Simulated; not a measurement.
# 1T-SnF2 monolayer in a perpendicular field

What dipole does a perpendicular field induce in the 1T-SnF2 monolayer, and does the gap follow? A positive field points along +c.

Calculated with an electronic-structure code; plane-wave DFT, PBE-D3(BJ), built-in PAW.

### Step 1. Set-up

The cell holds 3 atoms: 2 F and 1 Sn. Cell: a = 2.659 Å, b = 2.659 Å, c = 35.575 Å, α = 90.0°, β = 90.0°, γ = 120.0°. Vacuum lies along c.

### Step 2. Relaxing the slab

The starting cell is a guess, so the in-plane lattice and the atoms are relaxed first, with the slab cut off from its images along the normal.

The input, input.yaml:

```yaml
crystal:
  lattice:
    - [2.658653, 0.0, 0.0]
    - [-1.3293265, 2.3024610378, 0.0]
    - [0.0, 0.0, 35.5749637281]
  atoms:
    - { symbol: F, position: [0.6666666667, 0.3333333333, 0.4680257759] }
    - { symbol: Sn, position: [0.0, 0.0, 0.5] }
    - { symbol: F, position: [0.3333333333, 0.6666666667, 0.5319742241] }
  periodic: [true, true, false]
kpoints:
  mp_grid: { grid: [12, 12, 1] }
hamiltonian:
  xc: pbe
  dispersion: d3bj
scf:
  occupations: { method: fermi_dirac, width: 0.05 }
  convergence: { dr2_threshold: 1.0e-09 }
relax:
  f_tol: 0.004
  max_steps: 90
  cell: {}
output:
  write_potential: true
  write_density: true
  volumetric_format: npy
```

On the command line:

```console
> dft run input.yaml --threads 2 --pin off --max-ram 3072MiB --backend cpu --events-out ev --progress --plain --runs-dir out
```

Numbers of over 12 decimals in the logs are rounded to 6 here.

Output:

```text
Warning: relax.cell: scf.convergence.dr2_threshold = 1e-9 eV is looser than the 1.99104382752e-10 eV advised for a relaxation that steers and ends on the stress (1e-10 eV for each atom of the cell: 3, times the square of relax.cell.stress_2d_tol = 0.05 N/m over 12.3 Å (the atoms' height at the walk's start and 5 Å past either face), 4.073e-2 GPa, over a crystal's default 0.05). What an SCF threshold leaves in a stress goes as its square root, and in the free energy as the threshold itself, and one threshold admits the most on a small cell: [figures from the program's tests cut] Set scf.convergence.dr2_threshold to 1.99104382752e-10 eV or tighter. [rest of the remark cut]
Engine: dft, x86_64-unknown-linux-gnu
Pseudopotentials: kind: paw
Pseudopotential: F, paw, valence charge 7, recommended cutoff 420 eV (normal), F.paw
Pseudopotential: Sn, paw, valence charge 14, recommended cutoff 420 eV (normal), Sn.paw
Functional definition: PBE
  parameter kappa = 0.804
  parameter beta = 0.066725
  exchange = pbe_x(kappa = kappa, mu = beta*pi^2/3)
  correlation = pbe_c(beta = beta)
Crystal: 3 atoms, lattice volume = 217.770 Å³
Basis set: ecut = 420 eV, 4349 PW (Γ), exchange–correlation on 36×36×480 points (8 copies of the dense FFT grid, shifted against one another)
Bands: 18, of which v1, the nominal top of the filled ones, is band 14 counted from 1 (13 counted from 0)
Symmetry: 12 space group operations
Space group: P-3m1 (ITA 164), of the structure as read, at distance tolerance 6.0e-5 Å
k-points: 19 of 144
Non-local potential: F, projectors of the file, l = 0: 2, l = 1: 2, l = 2: 1
Non-local potential: Sn, projectors of the file, l = 0: 2, l = 1: 2, l = 2: 2, l = 3: 2
PAW form: soft (Blöchl's): semilocal exchange-correlation on the pseudo side does not see the compensation charge
PAW one-centre angular grid: F, 110 points (default); XC on 64 Gauss nodes
PAW one-centre angular grid: Sn, 590 points (default); XC on 64 Gauss nodes
Initial density: superposition of atomic densities (neutral atoms: chi_scale 0, normalization atom), corrected by the library's trained network
Initial wavefunctions: pseudopotential atomic-orbital guess
Functional: x = pbe(κ = 0.804, μ = 0.219515), c = pbe(β = 0.066725)
SCF iter   1: F=—  HF=-7630.322784 eV  |F-HF|=—  |Δ(HF+E_count)|=         —  Δρ=7.62e-3  dr2=8.50e-1  ethr=1.77e-3  ⟨swp⟩=15.3  Hψ=8536  notcnv=0  defer=6
automatic band count: the SCF goes on with 22 bands, as 18 were too few: the levels above may hold too much charge
preconditioner: auto → LDOS  [insulator: Δε(μ)=0.132 eV  Ē_g=22.632 eV  σ=0.050 eV  W_gap=0.55  n_scr=20 (ndim 8)  ℏωp=13.3 eV  f_vac=0.853  D(μ)=0.89/eV (n_scr^D=8)  ε∞_Penn≈1.3  β→1.0]
SCF iter   2: F=—  HF=-7630.280972 eV  |F-HF|=—  |Δ(HF+E_count)|=   4.18e-2  Δρ=6.66e-3  dr2=6.62e-2  ethr=1.77e-3  ⟨swp⟩=5.9  Hψ=1308  notcnv=0  defer=29
SCF iter   3: F=—  HF=-7630.263905 eV  |F-HF|=—  |Δ(HF+E_count)|=   1.71e-2  Δρ=2.00e-3  dr2=1.64e-2  ethr=2.37e-4  ⟨swp⟩=7.2  Hψ=2014  notcnv=0  defer=42
SCF iter   4: F=—  HF=-7630.258362 eV  |F-HF|=—  |Δ(HF+E_count)|=   5.54e-3  Δρ=3.47e-4  dr2=1.97e-3  ethr=5.84e-5  ⟨swp⟩=6.5  Hψ=1183  notcnv=0  defer=41
SCF iter   5: F=—  HF=-7630.258304 eV  |F-HF|=—  |Δ(HF+E_count)|=   5.88e-5  Δρ=1.05e-4  dr2=3.76e-4  ethr=7.05e-6  ⟨swp⟩=4.2  Hψ=760  notcnv=0  defer=41
SCF iter   6: F=—  HF=-7630.258387 eV  |F-HF|=—  |Δ(HF+E_count)|=   8.33e-5  Δρ=7.51e-5  dr2=2.09e-5  ethr=1.34e-6  ⟨swp⟩=3.8  Hψ=1002  notcnv=0  defer=41
SCF iter   7: F=—  HF=-7630.258302 eV  |F-HF|=—  |Δ(HF+E_count)|=   8.50e-5  Δρ=2.47e-5  dr2=1.29e-6  ethr=7.45e-8  ⟨swp⟩=3.5  Hψ=911  notcnv=0  defer=41
SCF iter   8: F=—  HF=-7630.258329 eV  |F-HF|=—  |Δ(HF+E_count)|=   2.70e-5  Δρ=5.47e-6  dr2=5.94e-7  ethr=4.60e-9  ⟨swp⟩=3.7  Hψ=1077  notcnv=0  defer=41
SCF iter   9: F=—  HF=-7630.258330 eV  |F-HF|=—  |Δ(HF+E_count)|=   9.45e-7  Δρ=1.18e-6  dr2=3.68e-8  ethr=2.12e-9  ⟨swp⟩=2.8  Hψ=589  notcnv=0  defer=41
SCF iter  10: F=-7630.258330 eV  HF=-7630.258330 eV  |F-HF|=1.18e-9  |Δ(HF+E_count)|=   2.11e-7  Δρ=6.07e-7  dr2=4.53e-10  ethr=3.57e-12  ⟨swp⟩=13.7  Hψ=4033  notcnv=0
SCF 1 converged in 10 iterations: F = -7630.258330 eV  dr2 = 4.53e-10
  greatest PAW one-centre occupation: 0.999 electrons in one spin orbital (limit 2), on the Sn atom at site 1 (counted from 0), in its partial waves of l = 2
relax step   1: F+E_penalty+E_count = -7630.25832998 eV  Δ(F+E_penalty+E_count) = +0.000e0 eV  max|allowed force component| = 1.577e1 eV/Å  Δτ_max = 0.0000 Å  P = +94.752 N/m  Ω = 217.770 Å³  fix = [c, alpha, beta]  reactions: c +0.000 N/m  (10 SCF iters, accepted)
Crystal: 3 atoms, lattice volume = 225.193 Å³
Basis set: ecut = 420 eV, 4469 PW (Γ), exchange–correlation on 36×36×480 points (8 copies of the dense FFT grid, shifted against one another)
Bands: 22, of which v1, the nominal top of the filled ones, is band 14 counted from 1 (13 counted from 0)
Initial density: handed on by an earlier stage of this run
Initial wavefunctions: those handed on with the density
iter 1 solved again at ethr=1.64e-3 eV; its pass at ethr=3.10e-3 eV (dr2=4.60e-1 eV) is discarded
SCF iter   1: F=—  HF=-7636.103947 eV  |F-HF|=—  |Δ(HF+E_count)|=         —  Δρ=1.67e-2  dr2=4.63e-1  ethr=1.64e-3  ⟨swp⟩=1.9  Hψ=3645  notcnv=0
preconditioner: auto → LDOS  [insulator: Δε(μ)=0.246 eV  Ē_g=22.585 eV  σ=0.050 eV  W_gap=0.84  n_scr=20 (ndim 8)  ℏωp=13.1 eV  f_vac=0.840  D(μ)=0.46/eV (n_scr^D=6)  ε∞_Penn≈1.3  β→1.0]
SCF iter   2: F=—  HF=-7635.996344 eV  |F-HF|=—  |Δ(HF+E_count)|=   1.08e-1  Δρ=7.16e-3  dr2=9.03e-2  ethr=1.64e-3  ⟨swp⟩=5.8  Hψ=1384  notcnv=0  defer=5
SCF iter   3: F=—  HF=-7635.958135 eV  |F-HF|=—  |Δ(HF+E_count)|=   3.82e-2  Δρ=8.92e-4  dr2=8.15e-4  ethr=3.23e-4  ⟨swp⟩=4.4  Hψ=1175  notcnv=0  defer=39
SCF iter   4: F=—  HF=-7635.958543 eV  |F-HF|=—  |Δ(HF+E_count)|=   4.09e-4  Δρ=4.60e-4  dr2=2.70e-4  ethr=2.91e-6  ⟨swp⟩=4.1  Hψ=1197  notcnv=0  defer=39
SCF iter   5: F=—  HF=-7635.958460 eV  |F-HF|=—  |Δ(HF+E_count)|=   8.30e-5  Δρ=6.29e-5  dr2=4.81e-6  ethr=9.63e-7  ⟨swp⟩=3.6  Hψ=787  notcnv=0  defer=39
SCF iter   6: F=—  HF=-7635.958565 eV  |F-HF|=—  |Δ(HF+E_count)|=   1.05e-4  Δρ=1.38e-5  dr2=3.01e-7  ethr=1.72e-8  ⟨swp⟩=4.0  Hψ=1010  notcnv=0  defer=39
SCF iter   7: F=—  HF=-7635.958592 eV  |F-HF|=—  |Δ(HF+E_count)|=   2.75e-5  Δρ=4.49e-6  dr2=2.44e-8  ethr=1.07e-9  ⟨swp⟩=3.2  Hψ=814  notcnv=0  defer=39
SCF iter   8: F=-7635.958593 eV  HF=-7635.958593 eV  |F-HF|=3.31e-8  |Δ(HF+E_count)|=   1.33e-7  Δρ=5.09e-7  dr2=3.10e-10  ethr=3.57e-12  ⟨swp⟩=12.3  Hψ=3779  notcnv=0
[...]
relax step  18: F+E_penalty+E_count = -7641.74566555 eV  Δ(F+E_penalty+E_count) = -1.418e-1 eV  max|allowed force component| = 4.093e-3 eV/Å  Δτ_max = 0.1057 Å  P = +2.237 N/m  Ω = 418.231 Å³  energy of the carried Pulay correction = -1.657e-2 eV  fix = [c, alpha, beta]  reactions: c +0.000 N/m  (9 SCF iters, accepted)
relax step  19: F+E_penalty+E_count = -7641.78596093 eV  Δ(F+E_penalty+E_count) = -4.030e-2 eV  max|allowed force component| = 2.023e-2 eV/Å  Δτ_max = 0.1012 Å  P = +0.080 N/m  Ω = 448.121 Å³  energy of the carried Pulay correction = -4.273e-2 eV  fix = [c, alpha, beta]  reactions: c +0.000 N/m  (9 SCF iters, accepted)
relax step  20: F+E_penalty+E_count = -7641.78427276 eV  Δ(F+E_penalty+E_count) = +1.688e-3 eV  max|allowed force component| = 6.352e-3 eV/Å  Δτ_max = 0.0119 Å  P = -0.056 N/m  Ω = 450.526 Å³  energy of the carried Pulay correction = -4.478e-2 eV  fix = [c, alpha, beta]  reactions: c -0.000 N/m  (6 SCF iters, accepted)
relax step  21: F+E_penalty+E_count = -7641.78460226 eV  Δ(F+E_penalty+E_count) = -3.295e-4 eV  max|allowed force component| = 2.472e-4 eV/Å  Δτ_max = 0.0006 Å  P = -0.002 N/m  Ω = 450.164 Å³  energy of the carried Pulay correction = -4.447e-2 eV  fix = [c, alpha, beta]  reactions: c -0.000 N/m  (5 SCF iters, accepted)
relax step  22: F+E_penalty+E_count = -7641.85592768 eV  Δ(F+E_penalty+E_count) = -7.133e-2 eV  max|allowed force component| = 4.139e-3 eV/Å  Δτ_max = 0.0000 Å  P = +0.783 N/m  Ω = 450.164 Å³  fix = [c, alpha, beta]  reactions: c +0.000 N/m  stress off target by 7.83e-1 N/m on what of the cell is left free  SCF on the basis re-selected at this cell (its energy is not comparable with the rows above)  (6 SCF iters)
relax step  23: F+E_penalty+E_count = -7641.86153640 eV  Δ(F+E_penalty+E_count) = -5.609e-3 eV  max|allowed force component| = 5.671e-3 eV/Å  Δτ_max = 0.0304 Å  P = +0.299 N/m  Ω = 459.271 Å³  energy of the carried Pulay correction = -3.333e-3 eV  fix = [c, alpha, beta]  reactions: c +0.000 N/m  (7 SCF iters, accepted)
relax step  24: F+E_penalty+E_count = -7641.86045128 eV  Δ(F+E_penalty+E_count) = +1.085e-3 eV  max|allowed force component| = 4.199e-4 eV/Å  Δτ_max = 0.0233 Å  P = -0.026 N/m  Ω = 465.830 Å³  energy of the carried Pulay correction = -6.129e-3 eV  fix = [c, alpha, beta]  reactions: c -0.000 N/m  (7 SCF iters, accepted)
iter 1 solved again at ethr=1.34e-7 eV; its pass at ethr=3.10e-3 eV (dr2=3.76e-5 eV) is discarded
SCF iter   1: F=—  HF=-7641.866820 eV  |F-HF|=—  |Δ(HF+E_count)|=         —  Δρ=1.29e-4  dr2=1.15e-5  ethr=1.34e-7  ⟨swp⟩=5.1  Hψ=4409  notcnv=0
preconditioner: auto → Resta (q_TF=auto, 1.708 Å⁻¹)  ε∞=1.2  [insulator: Δε(μ)=2.415 eV  Ē_g=18.992 eV  σ=0.050 eV  W_gap=1.00  n_scr=18 (ndim 8)  ℏωp=9.1 eV  f_vac=0.860  D(μ)=0.00/eV (n_scr^D=0)  ε∞_Penn≈1.2  vacuum switching on, ρ_ref=2.6e-2 e/Å³]
SCF iter   2: F=—  HF=-7641.866961 eV  |F-HF|=—  |Δ(HF+E_count)|=   1.41e-4  Δρ=5.76e-5  dr2=5.65e-6  ethr=4.11e-8  ⟨swp⟩=2.2  Hψ=699  notcnv=0
SCF iter   3: F=—  HF=-7641.867055 eV  |F-HF|=—  |Δ(HF+E_count)|=   9.38e-5  Δρ=3.49e-5  dr2=1.22e-6  ethr=2.02e-8  ⟨swp⟩=3.2  Hψ=676  notcnv=0
SCF iter   4: F=—  HF=-7641.867134 eV  |F-HF|=—  |Δ(HF+E_count)|=   7.86e-5  Δρ=2.53e-6  dr2=9.21e-9  ethr=4.34e-9  ⟨swp⟩=2.7  Hψ=758  notcnv=0
iter 5 met the thresholds in force, and the SCF goes on: an eigenvalue changes by 6.72 meV, over its tolerance of 1.06 meV (output.eigenvalues, Limitations)
SCF iter   5: F=-7641.867135 eV  HF=-7641.867135 eV  |F-HF|=3.09e-8  |Δ(HF+E_count)|=   1.19e-6  Δρ=2.58e-7  dr2=1.45e-10  ethr=3.57e-12  ⟨swp⟩=20.7  Hψ=3878  notcnv=0
SCF iter   6: F=-7641.867135 eV  HF=-7641.867135 eV  |F-HF|=1.95e-9  |Δ(HF+E_count)|=   2.90e-8  Δρ=7.16e-8  dr2=7.38e-12  ethr=1.00e-12  ⟨swp⟩=8.5  Hψ=2393  notcnv=0
SCF 25 converged in 6 iterations: F = -7641.867135 eV  dr2 = 7.38e-12
relax step  25: F+E_penalty+E_count = -7641.86713497 eV  Δ(F+E_penalty+E_count) = -6.684e-3 eV  max|allowed force component| = 7.468e-4 eV/Å  Δτ_max = 0.0000 Å  P = +0.017 N/m  Ω = 465.830 Å³  fix = [c, alpha, beta]  reactions: c +0.000 N/m  stress off target by 1.67e-2 N/m on what of the cell is left free  SCF on the basis re-selected at this cell (its energy is not comparable with the rows above)  (6 SCF iters)
basis re-selected at this cell: Δ(F+E_penalty+E_count) = -6.684e-3 eV, ΔP = +0.043 N/m vs the last step (what re-selecting the basis moved, of the pressure what is left beyond the Pulay correction that the steps carried, after the strain that the cell walked since its last selection, with what the two solves' SCF thresholds leave and, on support functions, any second-order correction that the steps lacked; it is no m [...]
WARN: The output density's exchange-correlation potential varies sharply where the density is thin. Do not read a vacuum level from v_tot or v_xc, or from such a field of the output density. On a cell that repeats whose density bears no net charge and no dipole along the vacuum's axis use v_es (v_loc + v_h of the components); under efield.dipole_correction with no amplitude use v_es + v_field, which holds any externa [...]
SCF converged after 6 iterations
an eigenvalue changed by more than its tolerance at an iteration that met the thresholds in force, so the SCF went on 1 time: the last check found none over its tolerance
Free energy (F): -7641.867135 eV
Harris-Foulkes:  -7641.867135 eV  (|F-HF|=1.95e-9)
Internal energy: -7641.867135 eV  (E = F + TS)
E sigma→0 (E₀):  -7641.867135 eV
Fermi energy:    -4.893335 eV
--- Per-component energies (eV) ---
  E_band       = -512.674581
  E_kinetic    = 595.430663
  E_local      = -45168.233345  (includes V_loc(G=0)·N_el)
  E_nonlocal   = 113.170589
  E_hartree    = 22362.142540
  E_xc         = -543.163410
  E_vxc        = -300.949119  (∫ρ·V_xc dr)
  E_paw        = -4530.485632  (= ΣΔE_a)
  E_vpaw       = -476.382544  (= ΣTr[D̂ρ^β])
  E_aug_tail   = 0.004076  (compensation charges beyond the density's cutoff)
  E_ewald      = 19529.478883
  E_disp       = -0.211497  (pairwise vdW)
  E_smearing   = -0.000000  (= −TS)
  E_closure    = -0.000000  (closes the sum)
  Σ components = -7641.867135   (vs F -7641.867135, Δ=0.00e0)
--- Forces (eV/Å), atoms counted from 1 ---
  atom   1  F     -0.00000000    -0.00000000     0.00074683
  atom   2  Sn     0.00000000     0.00000000     0.00000000
  atom   3  F      0.00000000     0.00000000    -0.00074683
  max |Σ_I F_I| component: 9.25e-18 eV/Å
--- 2D stress c σ (N/m, compression-positive) ---
        0.016693      -0.000000      -0.000000
       -0.000000       0.016693       0.000000
       -0.000000       0.000000       0.000000
  P = ½ c Tr σ = 0.0167 N/m
--- Band table (eV; the first three rows and the last of 19) ---
  k-point 0: bands = [... 10 lower, -9.6328, -9.6328, -9.0986, -8.1889, -3.7177, -0.3747 (-0.3750°), -0.0671 (-0.0777°), 0.2249, ... 4 higher]
  k-point 1: bands = [... 10 lower, -9.5291, -9.5060, -9.0638, -8.0448, -3.6183, -0.3914 (-0.3915°), 0.0233 (0.0130°), 0.1182 (0.0910°?), ... 4 higher]
  k-point 2: bands = [... 10 lower, -9.4662, -9.4034, -9.0094, -7.6788, -3.3470, -0.7149 (-0.7149°), 0.1636 (0.1622°), 0.2931 (0.2837°), ... 4 higher]
  k-point 18: bands = [... 10 lower, -9.8183, -8.9976, -8.9976, -6.1319, -1.6719, -0.9009, -0.9009, 2.9639 (2.9639°), ... 4 higher]
  ° read free of the cell's end (the report's vacuum.weakly_bound_levels)
  °? not known for the slab's own: over its row's bound_up_to_ev there, or no deeper under its free states than its continued_xc_part_ev in size
--- Relaxed structure (21 steps of the walk, 21 accepted, 4 SCFs on fresh bases) ---
  F+E_penalty+E_count = -7641.86713497 eV   max|allowed force component| = 7.468e-4 eV/Å   (the final SCF, on the basis selected at the relaxed cell)
  cell:  # Å, volume = 465.8302 Å³
    - [3.888448, 0, 0]
    - [-1.944224, 3.367495, 0]
    - [0, 0, 35.5749637281]
  atoms:
    - { symbol: F, position: [0.666667, 0.333333, 0.472760] }
    - { symbol: Sn, position: [0, 0, 0.5] }
    - { symbol: F, position: [0.333333, 0.666667, 0.527240] }
```

Run time: 33 s. Hardware: 2 threads of AMD EPYC 9R45, shared host; peak memory 0.77 GiB; 63 s of CPU time.

The steps of the relaxation (22 of 25):

```csv
step,energy less that of the first step (eV),largest force component (eV/Å),volume (Å³)
1,0.0000,15.7735,217.77
2,-5.7003,8.4805,225.19
3,-8.2205,2.9446,231.43
4,-9.2641,1.1369,254.14
6,-9.8497,0.1183,302.45
7,-9.8545,0.0319,299.48
8,-9.8544,0.0014,299.92
9*,-10.3802,0.0107,299.92
10,-10.7203,0.0293,326.02
11,-10.9479,0.1494,352.58
12,-11.0514,0.1535,379.99
14,-11.0558,0.0134,388.61
15,-11.0556,0.0055,388.85
16,-11.0556,0.0001,388.89
17*,-11.3455,0.0014,388.89
18,-11.4873,0.0041,418.23
19,-11.5276,0.0202,448.12
20,-11.5259,0.0064,450.53
22*,-11.5976,0.0041,450.16
23,-11.6032,0.0057,459.27
24,-11.6021,0.0004,465.83
25*,-11.6088,0.0007,465.83
```

Relaxation steps marked * repeat the geometry before them on a plane-wave basis chosen anew for their cell, so energy and pressure can jump there. Other such steps can lie between the rows shown.

The run keeps the 12 symmetry operations that it works with, so distortions that break them were not tested.

```csv
cell as run,before,after,change
a (Å),2.659,3.888,+46.3 %
b (Å),2.659,3.888,+46.3 %
```

The atoms that moved most (Å, along periodic axes as changes of fractional coordinates times the final cell, across vacuum about the mean position):

```csv
atom,dx,dy,dz,length
F1,0.000,0.000,0.168,0.168
F3,0.000,0.000,-0.168,0.168
```

The relaxed structure:

```xyz
3
Lattice="3.8884 0.0000 0.0000 -1.9442 3.3675 0.0000 0.0000 0.0000 35.5750" Properties=species:S:1:pos:R:3
F     1.9442    1.1225   16.8184
Sn    0.0000    0.0000   17.7875
F     0.0000    2.2450   18.7565
```

This step gave:

* gap on the k-mesh: 2.414 eV

The lattice constant a goes from 2.659 to 3.888 Å.

[end of part 1 of 2]

[Logs are printed without paths, hosts, clocks, repeated set-up lines and the standing remarks that a program may print on its own settings, such as how far it seeks lower states.]

[Hosts, paths, dates, database ids (printed as entryN), source tags and the programs' standing remarks are cut or masked in the printed files.]

[Maps of the electrostatic potential energy from the program leave out the sawtooth potential of an applied field or a dipole correction, so their vacuum need not be flat; planar profiles and work functions include it.]
